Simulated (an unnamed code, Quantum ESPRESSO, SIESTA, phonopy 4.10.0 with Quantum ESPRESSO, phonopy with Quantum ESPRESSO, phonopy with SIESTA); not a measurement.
# Ba3Zn (Fm-3m): modes at Γ in several programs

Is this structure of Ba3Zn (Fm-3m) stable at the zone centre, and do the programs agree?

Program: Quantum ESPRESSO 7.5. Level of theory: DFT PBE, plane waves, GBRV ultrasoft pseudopotentials (first level). Results are calculated unless marked as measured.

The structure was built from a prototype and need not be the compound's stable phase.

## 1. Set-up

It takes space group Fm-3m (No. 225, cubic). The conventional cell has a = 9.218 Å, b = 9.218 Å, c = 9.218 Å, α = 90.00°, β = 90.00°, γ = 90.00°. Nearest to Zn lie 8 Ba at 3.99 Å. Nearest to Ba lie 8 Ba at 3.99 Å. Ba has 4 Zn at 3.99 Å and 4 Ba at 3.99 Å nearest. Farther neighbours are not listed.

Structure file:

```cif
data_structure
_symmetry_space_group_name_H-M 'P 1'
_symmetry_Int_Tables_number 1
_cell_length_a 6.5184
_cell_length_b 6.5184
_cell_length_c 6.5184
_cell_angle_alpha 60.000
_cell_angle_beta 60.000
_cell_angle_gamma 60.000
_cell_volume 195.84
loop_
_atom_site_label
_atom_site_type_symbol
_atom_site_fract_x
_atom_site_fract_y
_atom_site_fract_z
_atom_site_occupancy
Zn1 Zn 0.00000 0.00000 0.00000 1
Ba2 Ba 0.50000 0.50000 0.50000 1
Ba3 Ba 0.75000 0.75000 0.75000 1
Ba4 Ba 0.25000 0.25000 0.25000 1
```

## 2. A first look

A cheap run with smearing and empty bands tells whether the crystal has a gap, which sets the smearing width and the k meshes later on.

This step: DFT PBE, scalar-relativistic, plane waves, PAW; PAW set soft_1 (unnamed code).

The input, input.yaml:

```yaml
crystal:
  lattice:
    - [-4.60918141, 0.0, 4.60918141]
    - [0.0, 4.60918141, 4.60918141]
    - [-4.60918141, 4.60918141, 0.0]
  atoms:
    - { symbol: Zn, position: [0.0, 0.0, 0.0] }
    - { symbol: Ba, position: [0.5, 0.5, 0.5] }
    - { symbol: Ba, position: [0.75, 0.75, 0.75] }
    - { symbol: Ba, position: [0.25, 0.25, 0.25] }
kpoints:
  mp_grid: { grid: [4, 4, 4] }
hamiltonian:
  xc: pbe
  pseudopotentials: { kind: paw, paw: { folder: soft_1 } }
scf:
  occupations: { method: gaussian, width: 0.1 }
output:
  forces: true
  stress: true
  eigenvalues: true
```

Launch:

```bash
dft run input.yaml --threads 4 --pin off --max-ram 9216MiB --backend cpu --events-out ev --progress --plain --runs-dir out
```

Numbers of over 12 decimals in the logs are rounded to 6 here.

The log of the run:

```text
Engine: dft, aarch64-unknown-linux-gnu
Pseudopotentials: kind: paw
Pseudopotential: Zn, paw, valence charge 12, recommended cutoff 420 eV (normal), soft_1/Zn.paw
Pseudopotential: Ba, paw, valence charge 10, recommended cutoff 420 eV (normal), soft_1/Ba.paw
Functional definition: PBE
  parameter kappa = 0.804
  parameter beta = 0.066725
  exchange = pbe_x(kappa = kappa, mu = beta*pi^2/3)
  correlation = pbe_c(beta = beta)
Crystal: 4 atoms, lattice volume = 195.840 Å³
Basis set: ecut = 420 eV, 3839 PW (Γ), exchange–correlation on 90×90×90 points (8 copies of the dense FFT grid, shifted against one another)
Bands: 26, of which v1, the nominal top of the filled ones, is band 21 counted from 1 (20 counted from 0)
Symmetry: 48 space group operations
Space group: Fm-3m (ITA 225), of the structure as read, at distance tolerance 5.8e-5 Å
k-points: 8 of 64
[...]
Σ components = -21167.519237   (vs F -21167.519237, Δ=0.00e0)
--- Forces (eV/Å), atoms counted from 1 ---
  atom   1  Zn    -0.00000000    -0.00000000     0.00000000
  atom   2  Ba    -0.00000000    -0.00000000    -0.00000000
  atom   3  Ba    -0.00000000    -0.00000000     0.00000000
  atom   4  Ba    -0.00000000    -0.00000000     0.00000000
  max |Σ_I F_I| component: 2.31e-17 eV/Å
--- Stress (GPa, compression-positive) ---
       -0.943515       0.000000      -0.000000
        0.000000      -0.943515       0.000000
       -0.000000       0.000000      -0.943515
  P = ⅓ Tr σ = -0.9435 GPa (-9.435 kbar)
--- Band table (eV; the first three rows and the last of 8) ---
  k-point 0: bands = [... 17 lower, 2.4425, 6.1329, 6.1329, 6.3704, 6.3704, 6.3704, 6.8060, 7.5859, ... 1 higher]
  k-point 1: bands = [... 17 lower, 2.7738, 5.4443, 6.0321, 6.0321, 6.9162, 6.9162, 7.0852, 7.4865, ... 1 higher]
  k-point 2: bands = [... 17 lower, 3.1704, 5.0219, 6.1177, 6.1177, 6.9125, 7.1475, 7.1475, 7.6915, ... 1 higher]
  k-point 7: bands = [... 17 lower, 3.2187, 5.5912, 5.5912, 6.1990, 6.6131, 7.2534, 7.2534, 7.3984, ... 1 higher]
[key lines of the parts left out:]
SCF converged after 10 iterations
Free energy (F): -21167.519237 eV
Fermi energy:    6.517065 eV
```

The job ended after 0.95 s (4 threads of Arm Neoverse V2, shared host; peak memory 0.5 GiB; 3.2 s of CPU time).

Worked out from the results:

| Item | Value |
| --- | --- |
| pressure | -0.9435 GPa |
| volume per atom | 48.96 Å³ |
| gap on the k-mesh | 0 eV |

No gap opens on this mesh, so smearing is kept; the start stands at -0.94 GPa.

## 3. Relaxing the cell, Quantum ESPRESSO PBE

A level has its own equilibrium cell, which is sought here; levels that aren't relaxed below take the first one's cell. Plane waves with GBRV ultrasoft potentials: the basis doesn't move with the atoms and converges with the cutoff.

This step: DFT PBE, plane waves, GBRV ultrasoft pseudopotentials (Quantum ESPRESSO 7.5).

The input, relax.py:

```python
import os
import numpy as np
from ase.io import read, write
from ase.calculators.espresso import Espresso, EspressoProfile
from ase.constraints import FixSymmetry
from ase.optimize import BFGS
from ase.filters import FrechetCellFilter

def calculator(label):
    return Espresso(profile=EspressoProfile(command='mpirun -n 4 pw.x -nk 4', pseudo_dir=os.path.abspath('pseudo')), directory=label,
                    pseudopotentials={'Zn': 'Zn.upf', 'Ba': 'Ba.upf'}, kpts=(8, 8, 8),
                    input_data=dict(ecutwfc=61.0, ecutrho=366.0, occupations='smearing', smearing='fd', degauss=0.00735, conv_thr=1e-10,
                                    mixing_beta=0.7, electron_maxstep=200, tprnfor=True, tstress=True, disk_io='none'))

atoms = read('POSCAR')
atoms.set_constraint(FixSymmetry(atoms, symprec=1e-3))
atoms.calc = calculator('relax')
opt = BFGS(FrechetCellFilter(atoms), trajectory='relax.traj')
if not opt.run(fmax=0.002, steps=80):
    raise RuntimeError('relaxation not converged')
print('cell', atoms.cell.cellpar().round(4), 'volume per atom', round(atoms.get_volume() / len(atoms), 4))
```

The input, POSCAR:

```
Zn Ba
 1.0000000000000000
    -4.6091814099999997    0.0000000000000000    4.6091814099999997
     0.0000000000000000    4.6091814099999997    4.6091814099999997
    -4.6091814099999997    4.6091814099999997    0.0000000000000000
 Zn  Ba 
   1   3
Direct
 -0.0000000000000000  0.0000000000000000 -0.0000000000000000
  0.5000000000000000  0.5000000000000000  0.5000000000000000
  0.7500000000000000  0.7500000000000000  0.7500000000000000
  0.2500000000000000  0.2500000000000000  0.2500000000000000
```

Launch:

```bash
python relax.py
```

The log of the run:

```text
[clock times left out]
Step          Energy          fmax
BFGS:    0    -9147.847250        0.241757
BFGS:    1    -9147.849678        0.236469
BFGS:    2    -9147.902409        0.002037
BFGS:    3    -9147.902385        0.002234
BFGS:    4    -9147.902399        0.000000
cell [ 6.2651  6.2651  6.2651 60.     60.     60.    ] volume per atom 43.4718
```

Relaxation path:

```tsv
step	energy less that of the first step (eV)	volume (Å³)
1	0.0000	195.84
2	-0.0024	195.33
3	-0.0552	173.97
4	-0.0551	173.80
5	-0.0551	173.89
```

```tsv
conventional cell, symmetrised	before	after	change
a (Å)	9.218	8.860	-3.9 %
b (Å)	9.218	8.860	-3.9 %
c (Å)	9.218	8.860	-3.9 %
volume (Å³/atom)	48.96	43.47	-11.2 %
```

Final coordinates:

```xyz
4
Lattice="-4.4301 0.0000 4.4301 0.0000 4.4301 4.4301 -4.4301 4.4301 0.0000" Properties=species:S:1:pos:R:3 pbc="T T T"
Zn    0.0000    0.0000    0.0000
Ba   -4.4301    4.4301    4.4301
Ba   -6.6451    6.6451    6.6451
Ba   -2.2150    2.2150    2.2150
```

Numbers from this step:

| Property | Result |
| --- | --- |
| volume per atom | 43.47 Å³ |

The cutoff is raised for this step, since the stress converges more slowly than the forces and a low one would shrink the cell.

## 4. Displaced cells, Quantum ESPRESSO PBE (own cell)

At the zone centre all cells move alike, so single atoms of the unit cell are moved, by 0.02 Å along the few directions that symmetry leaves unlike.

The input, forces.py:

```python
import os
import numpy as np
from ase.io import read, write
from ase.calculators.espresso import Espresso, EspressoProfile
from glob import glob

def calculator(label):
    return Espresso(profile=EspressoProfile(command='mpirun -n 4 pw.x -nk 4', pseudo_dir=os.path.abspath('pseudo')), directory=label,
                    pseudopotentials={'Zn': 'Zn.upf', 'Ba': 'Ba.upf'}, kpts=(8, 8, 8),
                    input_data=dict(ecutwfc=45.0, ecutrho=270.0, occupations='smearing', smearing='fd', degauss=0.00735, conv_thr=1e-10,
                                    mixing_beta=0.7, electron_maxstep=200, tprnfor=True, tstress=False, disk_io='none'))

forces = []
for name in sorted(glob('POSCAR-*')):
    atoms = read(name, format='vasp')
    atoms.calc = calculator(name.replace('POSCAR', 'disp'))
    forces.append(atoms.get_forces())
    print(name, 'energy', round(atoms.get_potential_energy(), 6), 'eV  largest force', round(float(abs(forces[-1]).max()), 5), 'eV/A', flush=True)
np.save('forces.npy', np.array(forces))
```

The input, POSCAR:

```
Zn Ba
 1.0000000000000000
    -4.4300888000000018    0.0000000000000000    4.4300888000000027
     0.0000000000000000    4.4300888000000018    4.4300888000000027
    -4.4300888000000018    4.4300888000000018    0.0000000000000000
 Zn  Ba 
   1   3
Direct
  0.0000000000000000  0.0000000000000000 -0.0000000000000000
  0.5000000000000000  0.5000000000000000  0.5000000000000000
  0.7500000000000000  0.7500000000000000  0.7500000000000000
  0.2500000000000000  0.2500000000000000  0.2500000000000000
```

The input, displace.py:

```python
import phonopy
from phonopy.interface.calculator import read_crystal_structure, write_supercells_with_displacements

cell, info = read_crystal_structure('POSCAR', interface_mode='vasp')
ph = phonopy.Phonopy(cell, supercell_matrix=[1, 1, 1], primitive_matrix='P')
ph.generate_displacements(distance=0.02)
write_supercells_with_displacements('vasp', ph.supercell, ph.supercells_with_displacements)
ph.save('phonopy_disp.yaml')
print(len(ph.supercells_with_displacements), 'displaced supercells of', len(ph.supercell), 'atoms')
```

Launch:

```bash
python displace.py
python forces.py
```

The log of the run:

```text
POSCAR-001 energy -9147.874005 eV  largest force 0.00392 eV/A
POSCAR-002 energy -9147.873792 eV  largest force 0.01777 eV/A
POSCAR-003 energy -9147.873714 eV  largest force 0.02327 eV/A
```

The largest force components lie between 0.0039 and 0.023 eV/Å; forces this small want a tight SCF. The forces are taken at 45 Ry, well under the cutoff of the relaxation, so they carry a larger basis error.

## 5. Force constants by phonopy, Quantum ESPRESSO PBE (own cell)

Forces over shifts give the constants, symmetry fills in the rest, and the drift of the forces is removed so that the acoustic modes vanish at Γ.

The input, phonons.py:

```python
import numpy as np
import phonopy

ph = phonopy.load('phonopy_disp.yaml', produce_fc=False, is_nac=False)
f = np.load('forces.npy')
ph.forces = f - f.mean(axis=1, keepdims=True)
ph.produce_force_constants()
ph.symmetrize_force_constants()
ph.run_qpoints([[0, 0, 0]])
print('THz', np.round(ph.qpoints.frequencies[0], 3))
ph.set_irreps([0, 0, 0], degeneracy_tolerance=0.05)
ph.show_irreps()
```

Launch:

```bash
python phonons.py
```

The log of the run:

```text
THz [0.    0.    0.    0.664 0.664 0.664 2.019 2.019 2.019 2.071 2.071 2.071]

-------------------------------
  Irreducible representations
-------------------------------
q-point: [0. 0. 0.]
Point group: m-3m
Point group at q-point: m-3m

Original rotation matrices:

     1         2         3         4         5         6
 --------  --------  --------  --------  --------  --------
  1  0  0  -1  0  0   1  1  1  -1 -1 -1   0  1  0   0 -1  0
  0  1  0   0 -1  0   0  0 -1   0  0  1   1  0  0  -1  0  0
  0  0  1   0  0 -1  -1  0  0   1  0  0  -1 -1 -1   1  1  1

     7         8         9        10        11        12
 --------  --------  --------  --------  --------  --------
  0  0 -1   0  0  1   0  0  1   0  0 -1  -1  0  0   1  0  0
  1  1  1  -1 -1 -1  -1 -1 -1   1  1  1   0 -1  0   0  1  0
  0 -1  0   0  1  0   1  0  0  -1  0  0   1  1  1  -1 -1 -1

    13        14        15        16        17        18
 --------  --------  --------  --------  --------  --------
 -1 -1 -1   1  1  1   0 -1  0   0  1  0   0  0  1   0  0 -1
  0  0  1   0  0 -1  -1  0  0   1  0  0   0  1  0   0 -1  0
  0  1  0   0 -1  0   0  0 -1   0  0  1  -1 -1 -1   1  1  1

    19        20        21        22        23        24
 --------  --------  --------  --------  --------  --------
 -1  0  0   1  0  0  -1 -1 -1   1  1  1   0 -1  0   0  1  0
  0  0 -1   0  0  1   1  0  0  -1  0  0   1  1  1  -1 -1 -1
  0 -1  0   0  1  0   0  0  1   0  0 -1  -1  0  0   1  0  0

    25        26        27        28        29        30
 --------  --------  --------  --------  --------  --------
  1  0  0  -1  0  0   1  1  1  -1 -1 -1   0  1  0   0 -1  0
 -1 -1 -1   1  1  1   0 -1  0   0  1  0   0  0  1   0  0 -1
  0  1  0   0 -1  0   0  0 -1   0  0  1   1  0  0  -1  0  0

    31        32        33        34        35        36
 --------  --------  --------  --------  --------  --------
  0  0 -1   0  0  1  -1 -1 -1   1  1  1   0 -1  0   0  1  0
[...]
37        38        39        40        41        42
 --------  --------  --------  --------  --------  --------
[...]
43        44        45        46        47        48
 --------  --------  --------  --------  --------  --------
[...]
Transformation matrix:

-0.500  0.000 -0.500
 0.000  0.500  0.500
 0.500  0.500  0.000

Rotation matrices after transformation matrix:

     E         i        C4        S4       C4^2       sgh
 --------  --------  --------  --------  --------  --------
[...]
C4        S4       C4^2       sgh       C2        sgd
 --------  --------  --------  --------  --------  --------
[...]
C4^2       sgh       C2        sgd       C3        S6
 --------  --------  --------  --------  --------  --------
[...]
C2        sgd       C3        S6        C4        S4
 --------  --------  --------  --------  --------  --------
[...]
C3        S6        C2        sgd       C3        S6
 --------  --------  --------  --------  --------  --------
[...]
C4        S4        C3        S6        C4        S4
 --------  --------  --------  --------  --------  --------
[...]
0  1  0   0 -1  0   0  0  1   0  0 -1   0  0  1   0  0 -1
  1  0  0  -1  0  0   1  0  0  -1  0  0   0 -1  0   0  1  0

    C3        S6        C2        sgd       C3        S6
 --------  --------  --------  --------  --------  --------
  0 -1  0   0  1  0  -1  0  0   1  0  0   0 -1  0   0  1  0
  0  0  1   0  0 -1   0  0  1   0  0 -1   0  0 -1   0  0  1
 -1  0  0   1  0  0   0  1  0   0 -1  0   1  0  0  -1  0  0

    C2        sgd       C3        S6        C4        S4
 --------  --------  --------  --------  --------  --------
 -1  0  0   1  0  0   0  1  0   0 -1  0   1  0  0  -1  0  0
  0  0 -1   0  0  1   0  0 -1   0  0  1   0  0 -1   0  0  1
  0 -1  0   0  1  0  -1  0  0   1  0  0   0  1  0   0 -1  0

Character table:

  1 (  -0.000): T1u
    ( 3,   0.0) ( 3, 180.0) ( 1,   0.0) ( 1, 180.0) ( 1, 180.0) ( 1,   0.0)
    ( 1,   0.0) ( 1, 180.0) ( 1, 180.0) ( 1,   0.0) ( 1, 180.0) ( 1,   0.0)
    ( 1, 180.0) ( 1,   0.0) ( 1, 180.0) ( 1,   0.0) ( 0,   0.0) ( 0,   0.0)
    ( 1, 180.0) ( 1,   0.0) ( 0,   0.0) ( 0,   0.0) ( 1,   0.0) ( 1, 180.0)
    ( 0,   0.0) ( 0,   0.0) ( 1, 180.0) ( 1,   0.0) ( 0,   0.0) ( 0,   0.0)
    ( 1,   0.0) ( 1, 180.0) ( 0,   0.0) ( 0,   0.0) ( 1,   0.0) ( 1, 180.0)
    ( 0,   0.0) ( 0,   0.0) ( 1, 180.0) ( 1,   0.0) ( 0,   0.0) ( 0,   0.0)
    ( 1, 180.0) ( 1,   0.0) ( 0,   0.0) ( 0,   0.0) ( 1,   0.0) ( 1, 180.0)

  4 (   0.664): T1u
    ( 3,   0.0) ( 3, 180.0) ( 1,   0.0) ( 1, 180.0) ( 1, 180.0) ( 1,   0.0)
    ( 1,   0.0) ( 1, 180.0) ( 1, 180.0) ( 1,   0.0) ( 1, 180.0) ( 1,   0.0)
    ( 1, 180.0) ( 1,   0.0) ( 1, 180.0) ( 1,   0.0) ( 0,   0.0) ( 0,   0.0)
    ( 1, 180.0) ( 1,   0.0) ( 0,   0.0) ( 0,   0.0) ( 1,   0.0) ( 1, 180.0)
    ( 0,   0.0) ( 0,   0.0) ( 1, 180.0) ( 1,   0.0) ( 0,   0.0) ( 0,   0.0)
    ( 1,   0.0) ( 1, 180.0) ( 0,   0.0) ( 0,   0.0) ( 1,   0.0) ( 1, 180.0)
    ( 0,   0.0) ( 0,   0.0) ( 1, 180.0) ( 1,   0.0) ( 0,   0.0) ( 0,   0.0)
    ( 1, 180.0) ( 1,   0.0) ( 0,   0.0) ( 0,   0.0) ( 1,   0.0) ( 1, 180.0)

  7 (   2.019): T2g
[...]
10 (   2.071): T1u
    ( 3,   0.0) ( 3, 180.0) ( 1,   0.0) ( 1, 180.0) ( 1, 180.0) ( 1,   0.0)
    ( 1,   0.0) ( 1, 180.0) ( 1, 180.0) ( 1,   0.0) ( 1, 180.0) ( 1,   0.0)
    ( 1, 180.0) ( 1,   0.0) ( 1, 180.0) ( 1,   0.0) ( 0,   0.0) ( 0,   0.0)
    ( 1, 180.0) ( 1,   0.0) ( 0,   0.0) ( 0,   0.0) ( 1,   0.0) ( 1, 180.0)
    ( 0,   0.0) ( 0,   0.0) ( 1, 180.0) ( 1,   0.0) ( 0,   0.0) ( 0,   0.0)
    ( 1,   0.0) ( 1, 180.0) ( 0,   0.0) ( 0,   0.0) ( 1,   0.0) ( 1, 180.0)
    ( 0,   0.0) ( 0,   0.0) ( 1, 180.0) ( 1,   0.0) ( 0,   0.0) ( 0,   0.0)
    ( 1, 180.0) ( 1,   0.0) ( 0,   0.0) ( 0,   0.0) ( 1,   0.0) ( 1, 180.0)
```

Worked out from the results:

* highest optical zone-centre mode (no LO-TO term): 69.07 cm⁻¹
* lowest optical zone-centre mode: 22.14 cm⁻¹

No LO-TO term; unit eigenvectors of the mass-weighted matrix. The modes at Γ (shares of kinetic energy by element, %):

```tsv
mode	frequency (cm⁻¹)	symmetry	Zn %	Ba %
1	0.0	T1u	14	86
2	0.0	T1u	14	86
3	0.0	T1u	14	86
4	22.1	T1u	78	22
5	22.1	T1u	78	22
6	22.1	T1u	78	22
7	67.4	T2g	0	100
8	67.4	T2g	0	100
9	67.4	T2g	0	100
10	69.1	T1u	9	91
11	69.1	T1u	9	91
12	69.1	T1u	9	91
```

Displacements in mode 4 (22.1 cm⁻¹), the largest set to 1:
```
Zn1 -0.06  0.08  1.00
Ba2  0.02 -0.03 -0.36
Ba3  0.00  0.00 -0.06
Ba4  0.00  0.00 -0.06
```

Displacements in mode 10 (69.1 cm⁻¹), the largest set to 1:
```
Zn1  0.00  0.07  0.60
Ba2  0.00  0.12  1.00
Ba3  0.00 -0.07 -0.64
Ba4  0.00 -0.07 -0.64
```

The lowest optical mode at Γ lies at 22 cm⁻¹.

## 6. The level's own cell, SIESTA PBE DZP

A level has its own equilibrium cell, which is sought here; levels that aren't relaxed below take the first one's cell. Strictly confined atomic orbitals (DZP) keep the basis small; forces then carry an error of the basis and a ripple from the real-space grid.

This step: DFT PBE, numerical atomic orbitals (DZP), PseudoDojo norm-conserving pseudopotentials converted to PSML (SIESTA 5.4.2).

The input, relax.py:

```python
import os
import numpy as np
from ase.io import read, write
from ase.units import Rydberg
from ase.calculators.siesta import Siesta
from ase.calculators.siesta.parameters import Species
from ase.constraints import FixSymmetry
from ase.optimize import BFGS
from ase.filters import FrechetCellFilter

def calculator(label):
    return Siesta(label='siesta', directory=label, command='mpirun -n 4 siesta < PREFIX.fdf > PREFIX.out', xc='PBE', basis_set='DZP',
                  energy_shift=0.002 * Rydberg, mesh_cutoff=800 * Rydberg, spin='non-polarized', pseudo_path=os.path.abspath('pseudo'), symlink_pseudos=True,
                  species=[Species(symbol=e, basis_set='DZP', pseudopotential=e + '.psml') for e in ['Zn', 'Ba']],
                  fdf_arguments={'kgrid.MonkhorstPack': ['8 0 0 0.0', '0 8 0 0.0', '0 0 8 0.0'], 'SCF.DM.Tolerance': 1e-6, 'MaxSCFIterations': 200, 'SCF.MustConverge': True,
                                 'ElectronicTemperature': '0.1 eV', 'SCF.Mixer.Weight': 0.2, 'SCF.Mixer.History': 8, 'Diag.ParallelOverK': True,
                                 'Grid.CellSampling': ['0.5 0.5 0.0', '0.5 0.0 0.5', '0.0 0.5 0.5']})

atoms = read('POSCAR')
atoms.set_constraint(FixSymmetry(atoms, symprec=1e-3))
atoms.calc = calculator('relax')
opt = BFGS(FrechetCellFilter(atoms), trajectory='relax.traj')
if not opt.run(fmax=0.002, steps=80):
    raise RuntimeError('relaxation not converged')
print('cell', atoms.cell.cellpar().round(4), 'volume per atom', round(atoms.get_volume() / len(atoms), 4))
```

POSCAR is that of step 4.

Launch:

```bash
python relax.py
```

The log of the run:

```text
[clock times left out]
Step          Energy          fmax
BFGS:    0    -7972.489769        2.549986
BFGS:    1    -7972.761117        2.425202
BFGS:    2    -7974.019604        1.769797
BFGS:    3    -7974.889368        1.136280
BFGS:    4    -7975.362199        0.439344
BFGS:    5    -7975.452452        0.056746
BFGS:    6    -7975.454238        0.009874
BFGS:    7    -7975.454285        0.000209
cell [ 7.6238  7.6238  7.6238 60.     60.     60.    ] volume per atom 78.3332
```

Hardware: 4 MPI ranks.

Step by step:

```tsv
step	energy less that of the first step (eV)	volume (Å³)
1	0.0000	173.89
2	-0.2713	178.70
3	-1.5298	207.62
4	-2.3996	241.22
5	-2.8724	280.26
6	-2.9627	308.06
7	-2.9645	312.41
8	-2.9645	313.33
```

```tsv
cell as run	before	after	change
a (Å)	6.265	7.624	+21.7 %
b (Å)	6.265	7.624	+21.7 %
c (Å)	6.265	7.624	+21.7 %
volume (Å³/atom)	43.47	78.33	+80.2 %
```

Final coordinates:

```
Zn Ba
1.0
    -5.39087    0.00000    5.39087
     0.00000    5.39087    5.39087
    -5.39087    5.39087    0.00000
Zn Ba
1 3
Direct
  0.00000 0.00000 0.00000
  0.50000 0.50000 0.50000
  0.75000 0.75000 0.75000
  0.25000 0.25000 0.25000
```

Numbers from this step:

```yaml
volume_per_atom: 78.33 Å³
```

Its volume is 80.2 % above that of the first level, more than one functional should allow: the basis or the potentials of one of the two are at fault. A change of this size points to a fault of basis or potential, or to a structure that doesn't hold at this level, so this level is not taken further.

(Continued in part 2 of 2.)

[Host names and launcher messages were left out of these logs when they were recorded.]

[Logs are printed without paths, hosts, clocks, repeated set-up lines and the standing remarks that a program may print on its own settings, such as how far it seeks lower states.]

[Hosts, paths, dates, database ids (printed as entryN), source tags and the programs' standing remarks are cut or masked in the printed files.]
